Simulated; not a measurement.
Computed results, one entry a study.

```xyz
2
Lattice="0.000 2.661 2.661 2.661 0.000 2.661 2.661 2.661 0.000" Properties=species:S:1:pos:R:3 pbc="T T T" subject="Lattice dynamics of SnO (model cell, started as zinc blende)" method="DFT LDA, scalar-relativistic, plane waves, PAW" program="unnamed code" settings_of_one_run="cutoff 420 eV, 12×12×12 k-mesh, 4×4×4 q-mesh, Methfessel-Paxton occupations, smearing width 0.15 eV" cost="4 runs, 3.4 min in all on 4 threads of Arm Neoverse V2, shared host (the runs of this entry)" notes="The structure was built from a prototype and need not be the compound’s stable phase. The program’s warnings: eigensolver not converged, phonon interpolation lacks quadrupole term and vibrations at or below zero. With no gap, or one that is small against the smearing, the frequencies hang on the k mesh and the smearing, most of all near Kohn anomalies. A semilocal functional can close a gap that the real compound would have, so the metallic treatment may be an artefact of the level. Spin-orbit coupling is left out, which can matter for the heavy elements here. A phonon run warned that its eigensolver left some bands unconverged in a pass. The starting cell was built on a prototype and not taken from a measurement, so the phase need not exist. These are harmonic frequencies at zero temperature: anharmonic shifts, linewidths and thermal expansion are left out." space_group_after_relaxation_within_0p01_a="F-43m" volume_per_atom="18.9 Å³" electronic_character="no gap on this mesh" highest_optical_mode_at_the_zone_centre_no_lo_to_term="218 cm⁻¹" lowest_optical_zone_centre_mode="218 cm⁻¹" lowest_mode_on_the_q_mesh_acoustic_modes_at_gamma_apart="-259 cm⁻¹" highest_frequency_on_the_path_or_at_a_solved_wavevector="218 cm⁻¹" imaginary_modes_on_the_4x4x4_q_mesh="yes"
Sn    0.000    0.000    0.000
O     1.331    1.331    1.331
```

[Logs are printed without paths, hosts, clocks, repeated set-up lines and the standing remarks that a program may print on its own settings, such as how far it seeks lower states.]

[Hosts, paths, dates, database ids (printed as entryN), source tags and the programs' standing remarks are cut or masked in the printed files.]
